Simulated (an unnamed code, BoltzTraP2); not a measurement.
**GaBAs2 (invented, CuAu-ordered zincblende type): band edges, effective masses and transport**

How do electrons and holes move in GaBAs2 (invented, CuAu-ordered zincblende type)? Find the band edges, their curvature and the transport coefficients against doping.

Method: DFT PBE, scalar-relativistic, plane waves, PAW, in the unnamed code.

### 1. Set-up

The structure is tetragonal, space group P-4m2 (No. 115). Conventional cell: a = 3.674 Å, b = 3.674 Å, c = 5.196 Å, α = 90.00°, β = 90.00°, γ = 90.00°. Nearest to B lie 4 As at 2.25 Å. Nearest to Ga lie 4 As at 2.25 Å. As has 2 B at 2.25 Å and 2 Ga at 2.25 Å nearest. Farther neighbours are not listed.

### 2. A first look on a coarse mesh

A coarse mesh with broad smearing shows cheaply whether there is a gap and how far the cell is from rest. The later settings follow from it.

Input file input.yaml:

```yaml
crystal:
  lattice:
    - [3.67423, 0.0, 0.0]
    - [0.0, 3.67423, 0.0]
    - [0.0, 0.0, 5.19615]
  atoms:
    - { symbol: B, position: [0.0, 0.0, 0.0] }
    - { symbol: Ga, position: [0.5, 0.5, 0.5] }
    - { symbol: As, position: [0.0, 0.5, 0.25] }
    - { symbol: As, position: [0.5, 0.0, 0.75] }
kpoints:
  mp_grid: { grid: [6, 6, 4] }
hamiltonian:
  xc: pbe
scf:
  occupations: { method: gaussian, width: 0.1 }
output:
  forces: true
  stress: true
  eigenvalues: true
```

Started as:

```bash
$ dft run input.yaml --threads 2 --pin off --max-ram 5120MiB --backend cpu --events-out ev --progress --plain --runs-dir out
```

Numbers of over 12 decimals in the logs are rounded to 6 here.

The program printed:

```text
Engine: dft, x86_64-unknown-linux-gnu
Pseudopotentials: kind: paw
Pseudopotential: B, paw, valence charge 3, recommended cutoff 420 eV (normal), B.paw
Pseudopotential: Ga, paw, valence charge 13, recommended cutoff 420 eV (normal), Ga.paw
Pseudopotential: As, paw, valence charge 15, recommended cutoff 420 eV (normal), As.paw
Functional definition: PBE
  parameter kappa = 0.804
  parameter beta = 0.066725
  exchange = pbe_x(kappa = kappa, mu = beta*pi^2/3)
  correlation = pbe_c(beta = beta)
Crystal: 4 atoms, lattice volume = 70.148 Å³
Basis set: ecut = 420 eV, 1393 PW (Γ), exchange–correlation on 50×50×72 points (8 copies of the dense FFT grid, shifted against one another)
Bands: 28, of which v1, the nominal top of the filled ones, is band 23 counted from 1 (22 counted from 0)
Symmetry: 8 space group operations
Space group: P-4m2 (ITA 115), of the structure as read, at distance tolerance 4.1e-5 Å
k-points: 30 of 144 (time reversal used)
Non-local potential: B, projectors of the file, l = 0: 2, l = 1: 2, l = 2: 1
Non-local potential: Ga, projectors of the file, l = 0: 2, l = 1: 2, l = 2: 3, l = 3: 1
Non-local potential: As, projectors of the file, l = 0: 2, l = 1: 2, l = 2: 3, l = 3: 1
PAW form: soft (Blöchl's): semilocal exchange-correlation on the pseudo side does not see the compensation charge
PAW one-centre angular grid: B, 110 points (default); XC on 64 Gauss nodes
PAW one-centre angular grid: Ga, 590 points (default); XC on 64 Gauss nodes
PAW one-centre angular grid: As, 590 points (default); XC on 64 Gauss nodes
Initial density: superposition of atomic densities (neutral atoms: chi_scale 0, normalization atom), corrected by the library's trained network
Initial wavefunctions: pseudopotential atomic-orbital guess
Functional: x = pbe(κ = 0.804, μ = 0.219515), c = pbe(β = 0.066725)
SCF iter   1: F=—  HF=-13650.315141 eV  |F-HF|=—  |Δ(HF+E_count)|=         —  Δρ=1.46e-3  dr2=3.18e-3  ethr=1.77e-3  ⟨swp⟩=5.3  Hψ=3548  notcnv=0
preconditioner: auto → Resta (q_TF=auto, 2.543 Å⁻¹)  ε∞=3.9  [insulator: Δε(μ)=0.852 eV  Ē_g=13.367 eV  σ=0.100 eV  W_gap=1.00  n_scr=20 (ndim 8)  ℏωp=22.6 eV  f_vac=0.023  D(μ)=0.00/eV (n_scr^D=0)  ε∞_Penn≈3.9]
SCF iter   2: F=—  HF=-13650.314150 eV  |F-HF|=—  |Δ(HF+E_count)|=   9.91e-4  Δρ=7.81e-4  dr2=7.56e-4  ethr=6.91e-6  ⟨swp⟩=1.3  Hψ=1162  notcnv=0
SCF iter   3: F=—  HF=-13650.314141 eV  |F-HF|=—  |Δ(HF+E_count)|=   9.79e-6  Δρ=3.34e-4  dr2=6.33e-5  ethr=1.64e-6  ⟨swp⟩=2.0  Hψ=1202  notcnv=0
SCF iter   4: F=—  HF=-13650.314099 eV  |F-HF|=—  |Δ(HF+E_count)|=   4.18e-5  Δρ=1.23e-4  dr2=1.52e-5  ethr=1.38e-7  ⟨swp⟩=2.0  Hψ=1502  notcnv=0
SCF iter   5: F=—  HF=-13650.314123 eV  |F-HF|=—  |Δ(HF+E_count)|=   2.45e-5  Δρ=4.58e-5  dr2=2.21e-6  ethr=3.31e-8  ⟨swp⟩=2.0  Hψ=1502  notcnv=0
SCF iter   6: F=—  HF=-13650.314121 eV  |F-HF|=—  |Δ(HF+E_count)|=   2.73e-6  Δρ=2.24e-5  dr2=4.03e-7  ethr=4.79e-9  ⟨swp⟩=2.0  Hψ=1502  notcnv=0
SCF iter   7: F=-13650.314121 eV  HF=-13650.314121 eV  |F-HF|=4.04e-8  |Δ(HF+E_count)|=   4.14e-7  Δρ=6.79e-6  dr2=2.91e-8  ethr=2.17e-10  ⟨swp⟩=7.2  Hψ=3726  notcnv=0
SCF 1 converged in 7 iterations: F = -13650.314121 eV  dr2 = 2.91e-8
  greatest PAW one-centre occupation: 0.999 electrons in one spin orbital (limit 2), on the As atom at site 3 (counted from 0), in its partial waves of l = 2
SCF converged after 7 iterations
Free energy (F): -13650.314121 eV
Harris-Foulkes:  -13650.314121 eV  (|F-HF|=4.04e-8)
Internal energy: -13650.314121 eV  (E = F + TS)
E sigma→0 (E₀):  -13650.314121 eV
Fermi energy:    10.351835 eV
--- Per-component energies (eV) ---
  E_band       = -506.519092
  E_kinetic    = 370.411712
  E_local      = -5745.440240  (includes V_loc(G=0)·N_el)
  E_nonlocal   = -905.083615
  E_hartree    = 2988.408452
  E_xc         = -260.861812
  E_vxc        = -256.397746  (∫ρ·V_xc dr)
  E_paw        = -5736.245227  (= ΣΔE_a)
  E_vpaw       = 53.174483  (= ΣTr[D̂ρ^β])
  E_aug_tail   = -0.000068  (compensation charges beyond the density's cutoff)
  E_ewald      = -4361.503322
  E_smearing   = -0.000000  (= −TS)
  E_closure    = -0.000000  (closes the sum)
  Σ components = -13650.314121   (vs F -13650.314121, Δ=0.00e0)
--- Forces (eV/Å), atoms counted from 1 ---
  atom   1  B     -0.00000000     0.00000000     0.00000000
  atom   2  Ga    -0.00000000     0.00000000     0.00000000
  atom   3  As     0.00000000     0.00000000    -3.97777456
  atom   4  As     0.00000000     0.00000000     3.97777456
  max |Σ_I F_I| component: 1.05e-16 eV/Å
--- Stress (GPa, compression-positive) ---
        9.460805       0.000000      -0.000000
        0.000000       9.460805       0.000000
       -0.000000       0.000000       8.362796
  P = ⅓ Tr σ = 9.0948 GPa (90.948 kbar)
--- Band table (eV; the first three rows and the last of 30) ---
  k-point 0: bands = [... 19 lower, 6.4228, 9.7546, 9.9120, 9.9120, 11.0578, 11.2855, 12.4118, 12.9016, ... 1 higher]
  k-point 1: bands = [... 19 lower, 6.7284, 8.0957, 8.9563, 8.9563, 10.9176, 12.0002, 12.5681, 13.8124, ... 1 higher]
  k-point 2: bands = [... 19 lower, 7.4856, 7.4856, 7.7705, 7.7705, 11.3231, 11.4582, 13.7474, 13.8448, ... 1 higher]
  k-point 29: bands = [... 19 lower, 5.2901, 5.3771, 5.5465, 5.5465, 14.2954, 14.7258, 15.0291, 15.0291, ... 1 higher]
```

Run time: 1.4 s. Hardware: 2 threads of Intel Xeon 6975P-C (Granite Rapids), shared host; peak memory 0.39 GiB.

A gap read on the k-mesh alone can miss the band edges.

This step gave:

```yaml
free_energy: -13650.3141 eV
pressure: 9.095 GPa
energy_per_atom: -3412.5785 eV
volume_per_atom: 17.54 Å³
vbm_k: 0, 0, 0
cbm_k: -0.5, -0.5, 0
gap_on_the_ground_state_mesh: 0.8720 eV
direct_gap_on_the_ground_state_mesh: 1.146 eV
```

Force by atom:

| atom | x (eV/Å) | y (eV/Å) | z (eV/Å) | size |
| --- | --- | --- | --- | --- |
| B1 | 0.00 | 0.00 | 0.00 | 0.00 |
| Ga2 | 0.00 | 0.00 | 0.00 | 0.00 |
| As3 | 0.00 | 0.00 | -3.98 | 3.98 |
| As4 | 0.00 | 0.00 | 3.98 | 3.98 |

The cell starts compressed (9.1 GPa), and the mesh shows a gap of 0.87 eV.

### 3. Rough relaxation

The start is far from rest, so a rough relaxation on the coarse mesh comes first.

Changes to input.yaml since step 2:

```diff
@@ -20 +20,6 @@
   eigenvalues: true
+relax:
+  adjacent_minimum: "off"
+  f_tol: 0.05
+  max_steps: 80
+  cell: { stress_tol: 0.5 }
```

The program printed:

```text
[...]
Crystal: 4 atoms, lattice volume = 70.148 Å³
Basis set: ecut = 420 eV, 1393 PW (Γ), exchange–correlation on 50×50×72 points (8 copies of the dense FFT grid, shifted against one another)
Bands: 28, of which v1, the nominal top of the filled ones, is band 23 counted from 1 (22 counted from 0)
Symmetry: 8 space group operations
[...]
k-points: 30 of 144 (time reversal used)
[...]
SCF iter   1: F=—  HF=-13650.315141 eV  |F-HF|=—  |Δ(HF+E_count)|=         —  Δρ=1.46e-3  dr2=3.18e-3  ethr=1.77e-3  ⟨swp⟩=5.3  Hψ=3548  notcnv=0
[...]
SCF iter   7: F=-13650.314121 eV  HF=-13650.314121 eV  |F-HF|=4.04e-8  |Δ(HF+E_count)|=   4.14e-7  Δρ=6.79e-6  dr2=2.91e-8  ethr=2.17e-10  ⟨swp⟩=7.2  Hψ=3724  notcnv=0
SCF 1 converged in 7 iterations: F = -13650.314121 eV  dr2 = 2.91e-8
[...]
relax step   1: F+E_penalty+E_count = -13650.31412104 eV  Δ(F+E_penalty+E_count) = +0.000e0 eV  max|allowed force component| = 3.978e0 eV/Å  Δτ_max = 0.0000 Å  P = +9.095 GPa  Ω = 70.148 Å³  (7 SCF iters, dr2 threshold 1.00e-7 eV, accepted)
Crystal: 4 atoms, lattice volume = 71.324 Å³
Basis set: ecut = 420 eV, 1401 PW (Γ), exchange–correlation on 50×50×72 points (8 copies of the dense FFT grid, shifted against one another)
[...]
iter 1 solved again at ethr=1.54e-4 eV; its pass at ethr=3.10e-3 eV (dr2=7.10e-2 eV) is discarded
[...]
SCF iter   8: F=-13651.103894 eV  HF=-13651.103894 eV  |F-HF|=8.66e-8  |Δ(HF+E_count)|=   8.48e-7  Δρ=8.34e-6  dr2=7.30e-8  ethr=8.70e-10  ⟨swp⟩=5.0  Hψ=3602  notcnv=0
SCF 2 converged in 8 iterations: F = -13651.103894 eV  dr2 = 7.30e-8
[...]
relax step   2: F+E_penalty+E_count = -13651.10389374 eV  Δ(F+E_penalty+E_count) = -7.898e-1 eV  max|allowed force component| = 3.284e-2 eV/Å  Δτ_max = 0.1960 Å  P = +3.287 GPa  Ω = 71.324 Å³  energy of the carried Pulay correction = -4.341e-4 eV  (8 SCF iters, dr2 threshold 4.00e-7 eV, accepted)
Crystal: 4 atoms, lattice volume = 72.845 Å³
Basis set: ecut = 420 eV, 1435 PW (Γ), exchange–correlation on 50×50×72 points (8 copies of the dense FFT grid, shifted against one another)
[...]
SCF iter   6: F=-13651.170310 eV  HF=-13651.170310 eV  |F-HF|=7.68e-9  |Δ(HF+E_count)|=   1.19e-6  Δρ=1.10e-5  dr2=1.42e-7  ethr=8.70e-10  ⟨swp⟩=6.3  Hψ=3909  notcnv=0
SCF 3 converged in 6 iterations: F = -13651.170310 eV  dr2 = 1.42e-7
relax step   3: F+E_penalty+E_count = -13651.17030957 eV  Δ(F+E_penalty+E_count) = -6.642e-2 eV  max|allowed force component| = 1.403e-1 eV/Å  Δτ_max = 0.0100 Å  P = +0.952 GPa  Ω = 72.845 Å³  energy of the carried Pulay correction = -9.847e-4 eV  (6 SCF iters, dr2 threshold 4.00e-7 eV, accepted)
[...]
relax step   4: F+E_penalty+E_count = -13651.17459361 eV  Δ(F+E_penalty+E_count) = -4.284e-3 eV  max|allowed force component| = 3.598e-2 eV/Å  Δτ_max = 0.0106 Å  P = +0.131 GPa  Ω = 73.576 Å³  energy of the carried Pulay correction = -1.245e-3 eV  (5 SCF iters, dr2 threshold 4.00e-7 eV, accepted)
Basis set: ecut = 420 eV, 1443 PW (Γ), exchange–correlation on 50×50×80 points (8 copies of the dense FFT grid, shifted against one another)
[...]
SCF iter   5: F=-13651.176083 eV  HF=-13651.176083 eV  |F-HF|=7.15e-9  |Δ(HF+E_count)|=   4.16e-8  Δρ=1.84e-6  dr2=3.21e-9  ethr=8.70e-12  ⟨swp⟩=4.0  Hψ=2989  notcnv=0
SCF 5 converged in 5 iterations: F = -13651.176083 eV  dr2 = 3.21e-9
relax step   5: F+E_penalty+E_count = -13651.17608346 eV  Δ(F+E_penalty+E_count) = -1.490e-3 eV  max|allowed force component| = 3.597e-2 eV/Å  Δτ_max = 0.0000 Å  P = +0.149 GPa  Ω = 73.576 Å³  stress off target by 1.56e-1 GPa  SCF on the basis re-selected at this cell (its energy is not comparable with the rows above)  (5 SCF iters)
basis re-selected at this cell: Δ(F+E_penalty+E_count) = -1.490e-3 eV, ΔP = +0.019 GPa vs the last step (what re-selecting the basis moved, of the pressure what is left beyond the Pulay correction that the steps carried, after the strain that the cell walked since its last selection, with what the two solves' SCF thresholds leave and, on support functions, any second-order correction that the steps lacked; it is no measure of the basis error at this ecutwfc). The dense FFT grid was sized anew with the basis: this SCF ran on 25×25×40 points, the steps before it on 25×25×36, so part of this shift can come from that change (see relax.cell in the input reference). [rest of the remark cut]
SCF converged after 5 iterations
Free energy (F): -13651.176083 eV
[...]
Internal energy: -13651.176077 eV  (E = F + TS)
E sigma→0 (E₀):  -13651.176080 eV
Entropy (-TS):   -0.000006 eV (-0.002 meV/atom)
Fermi energy:    9.762612 eV
[...]
--- Forces (eV/Å), atoms counted from 1 ---
  atom   1  B     -0.00000000     0.00000000     0.00000000
  atom   2  Ga     0.00000000     0.00000000     0.00000000
  atom   3  As     0.00000000    -0.00000000    -0.03597174
  atom   4  As    -0.00000000    -0.00000000     0.03597174
  max |Σ_I F_I| component: 1.04e-16 eV/Å
--- Stress (GPa, compression-positive) ---
        0.155807       0.000000      -0.000000
        0.000000       0.155807       0.000000
       -0.000000       0.000000       0.136775
  P = ⅓ Tr σ = 0.1495 GPa (1.495 kbar)
--- Band table (eV; the first three rows and the last of 30) ---
  k-point 0: bands = [... 19 lower, 5.7137, 8.9480, 9.5282, 9.5282, 10.1747, 10.2377, 11.4659, 12.5406, ... 1 higher]
  k-point 1: bands = [... 19 lower, 5.8912, 7.2007, 8.8104, 8.8104, 10.2297, 10.8144, 12.4272, 13.0222, ... 1 higher]
  k-point 2: bands = [... 19 lower, 6.1270, 6.1270, 8.2028, 8.2028, 10.3408, 10.9119, 12.9654, 13.6399, ... 1 higher]
  k-point 29: bands = [... 19 lower, 4.7620, 4.9455, 5.1279, 5.1279, 13.8308, 13.8308, 14.0460, 14.0905, ... 1 higher]
--- Relaxed structure (4 steps of the walk, 4 accepted, 1 SCFs on fresh bases) ---
  F+E_penalty+E_count = -13651.17608346 eV   max|allowed force component| = 3.597e-2 eV/Å   (the final SCF, on the basis selected at the relaxed cell)
  cell:  # Å, volume = 73.5755 Å³
    - [3.688538, 0, 0]
    - [0, 3.688538, 0.0]
    - [0, 0.0, 5.407855]
  atoms:
    - { symbol: B, position: [0, 0, 0] }
    - { symbol: Ga, position: [0.5, 0.5, 0.5] }
    - { symbol: As, position: [0, 0.5, 0.212394] }
    - { symbol: As, position: [0.5, 0, 0.787606] }
```

Wall time 8.3 s (2 threads); peak memory 0.43 GiB.

Step by step:

| step | energy less that of the first step (eV) | largest force component (eV/Å) | pressure (GPa) | volume (Å³) |
| --- | --- | --- | --- | --- |
| 1 | 0.0000 | 3.9778 | 9.09 | 70.15 |
| 2 | -0.7898 | 0.0328 | 3.29 | 71.32 |
| 3 | -0.8562 | 0.1403 | 0.95 | 72.85 |
| 4 | -0.8605 | 0.0360 | 0.13 | 73.58 |
| 5* | -0.8620 | 0.0360 | 0.15 | 73.58 |

Relaxation steps marked * repeat the geometry before them on a plane-wave basis chosen anew for their cell, so energy and pressure can jump there.

The run keeps the 8 symmetry operations that it works with, so distortions that break them were not tested.

| conventional cell, symmetrised | before | after | change |
| --- | --- | --- | --- |
| a (Å) | 3.674 | 3.689 | +0.4 % |
| b (Å) | 3.674 | 3.689 | +0.4 % |
| c (Å) | 5.196 | 5.408 | +4.1 % |
| volume (Å³/atom) | 17.54 | 18.39 | +4.9 % |

The atoms that moved most (Å, as changes of fractional coordinates times the final cell):

| atom | dx | dy | dz | length |
| --- | --- | --- | --- | --- |
| As4 | 0.000 | 0.000 | 0.203 | 0.203 |
| As3 | 0.000 | 0.000 | -0.203 | 0.203 |

Numbers from this step:

* free energy: -13651.1761 eV
* pressure: 0.1495 GPa
* energy per atom: -3412.7940 eV
* volume per atom: 18.39 Å³
* gap on the ground-state mesh: 0.4548 eV
* direct gap on the ground-state mesh: 0.6466 eV

The relaxation ends with a largest force component of 0.036 eV/Å and a pressure of 0.15 GPa.

### 4. Relaxation

Gaps and masses hang on the geometry, which is therefore relaxed at this level first.

Input file input.yaml:

```yaml
crystal:
  lattice:
    - [3.6885377342, 0.0, 0.0]
    - [0.0, 3.6885377342, 0.0]
    - [0.0, 0.0, 5.4078547113]
  atoms:
    - { symbol: B, position: [0.0, 0.0, 0.0] }
    - { symbol: Ga, position: [0.5, 0.5, 0.5] }
    - { symbol: As, position: [0.0, 0.5, 0.2123939665] }
    - { symbol: As, position: [0.5, 0.0, 0.7876060335] }
kpoints:
  mp_grid: { grid: [10, 10, 8] }
hamiltonian:
  xc: pbe
scf:
  occupations: { method: gaussian, width: 0.02 }
output:
  forces: true
  stress: true
  eigenvalues: true
relax:
  adjacent_minimum: "off"
  f_tol: 0.005
  max_steps: 80
  cell: { stress_tol: 0.05 }
```

The program printed:

```text
[...]
Crystal: 4 atoms, lattice volume = 73.576 Å³
Basis set: ecut = 420 eV, 1443 PW (Γ), exchange–correlation on 50×50×80 points (8 copies of the dense FFT grid, shifted against one another)
Bands: 28, of which v1, the nominal top of the filled ones, is band 23 counted from 1 (22 counted from 0)
Symmetry: 8 space group operations
[...]
k-points: 105 of 800 (time reversal used)
[...]
--- Relaxed structure (4 steps of the walk, 4 accepted, 1 SCFs on fresh bases) ---
[...]
cell:  # Å, volume = 73.6918 Å³
    - [3.687316, 0, -3.3148204445308243e-19]
    - [0, 3.687316, 0]
    - [-4.859938720935313e-19, 0, 5.419989]
  atoms:
    - { symbol: B, position: [0, 0, 0] }
    - { symbol: Ga, position: [0.500000, 0.500000, 0.500000] }
    - { symbol: As, position: [0, 0.500000, 0.212000] }
    - { symbol: As, position: [0.500000, 0, 0.788000] }
[key lines of the parts left out:]
SCF converged after 4 iterations
Free energy (F): -13651.194902 eV
Fermi energy:    9.726243 eV
P = ⅓ Tr σ = 0.0031 GPa (0.031 kbar)
```

Wall time 21 s (2 threads); peak memory 0.55 GiB; 42 s of CPU time.

The steps of the relaxation:

| step | energy less that of the first step (eV) | largest force component (eV/Å) | pressure (GPa) | volume (Å³) |
| --- | --- | --- | --- | --- |
| 1 | 0.0000 | 0.0357 | 0.16 | 73.58 |
| 2 | -0.0002 | 0.0114 | 0.03 | 73.67 |
| 3 | -0.0002 | 0.0078 | -0.01 | 73.70 |
| 4 | -0.0002 | 0.0003 | 0.00 | 73.69 |
| 5* | -0.0002 | 0.0003 | 0.00 | 73.69 |

Relaxation steps marked * repeat the geometry before them on a plane-wave basis chosen anew for their cell, so energy and pressure can jump there.

Forces are held to the 8 operations that the run works with; a distortion that breaks them can't arise in this run.

| conventional cell, symmetrised | before | after | change |
| --- | --- | --- | --- |
| a (Å) | 3.689 | 3.687 | -0.0 % |
| b (Å) | 3.689 | 3.687 | -0.0 % |
| c (Å) | 5.408 | 5.420 | +0.2 % |
| volume (Å³/atom) | 18.39 | 18.42 | +0.2 % |

The relaxed structure:

```xyz
4
Lattice="3.6873 0.0000 0.0000 0.0000 3.6873 0.0000 0.0000 0.0000 5.4200" Properties=species:S:1:pos:R:3 pbc="T T T"
B     0.0000    0.0000    0.0000
Ga    1.8437    1.8437    2.7100
As    0.0000    1.8437    1.1490
As    1.8437    0.0000    4.2710
```

Numbers from this step:

* free energy: -13651.1949 eV
* pressure: 0.003113 GPa
* energy per atom: -3412.7987 eV
* volume per atom: 18.42 Å³
* gap on the ground-state mesh: 0.4245 eV
* direct gap on the ground-state mesh: 0.6362 eV

### 5. Tight relaxation

The runs that follow take small differences, which need a base closer to rest than an ordinary relaxation gives.

input.yaml, the sections that differ from step 4:

```yaml
crystal:
  lattice:
    - [3.687315644, 0.0, 0.0]
    - [0.0, 3.687315644, 0.0]
    - [0.0, 0.0, 5.4199892776]
  atoms:
    - { symbol: B, position: [0.0, 0.0, 0.0] }
    - { symbol: Ga, position: [0.5, 0.5, 0.5] }
    - { symbol: As, position: [0.0, 0.5, 0.2119998482] }
    - { symbol: As, position: [0.5, 0.0, 0.7880001518] }
scf:
  occupations: { method: fixed }
relax:
  adjacent_minimum: "off"
  f_tol: 0.001
  max_steps: 60
  cell: { stress_tol: 0.01 }
# kpoints, hamiltonian, output: as in step 4
```

The program printed:

```text
[...]
Crystal: 4 atoms, lattice volume = 73.692 Å³
Basis set: ecut = 420 eV, 1443 PW (Γ), exchange–correlation on 50×50×80 points (8 copies of the dense FFT grid, shifted against one another)
Bands: 28, of which v1, the nominal top of the filled ones, is band 23 counted from 1 (22 counted from 0)
Symmetry: 8 space group operations
[...]
k-points: 105 of 800 (time reversal used)
[...]
--- Relaxed structure (1 steps of the walk, 1 accepted, 1 SCFs on fresh bases) ---
[...]
cell:  # Å, volume = 73.6918 Å³
    - [3.687315644, 0.0, 0.0]
    - [0.0, 3.687315644, 0.0]
    - [0.0, 0.0, 5.4199892776]
  atoms:
    - { symbol: B, position: [0.0, 0.0, 0.0] }
    - { symbol: Ga, position: [0.5, 0.5, 0.5] }
    - { symbol: As, position: [0.0, 0.5, 0.212000] }
    - { symbol: As, position: [0.5, 0.0, 0.7880001518] }
[key lines of the parts left out:]
SCF converged after 7 iterations
Free energy (F): -13651.194902 eV
Fermi energy:    9.513687 eV
P = ⅓ Tr σ = 0.0031 GPa (0.031 kbar)
```

Run time: 11 s. Hardware: 2 threads; peak memory 0.52 GiB; 22 s of CPU time.

Little changed from the start: no atom moved by 0.005 Å and no cell edge by 0.1 %.

Numbers from this step:

- pressure: 0.003115 GPa

(Continued in part 2 of 3.)

[Launcher and loader lines and one remark on files are left out of these logs.]

[Logs are printed without paths, hosts, clocks, repeated set-up lines and the standing remarks that a program may print on its own settings, such as how far it seeks lower states.]

[Hosts, paths, dates, database ids (printed as entryN), source tags and the programs' standing remarks are cut or masked in the printed files.]
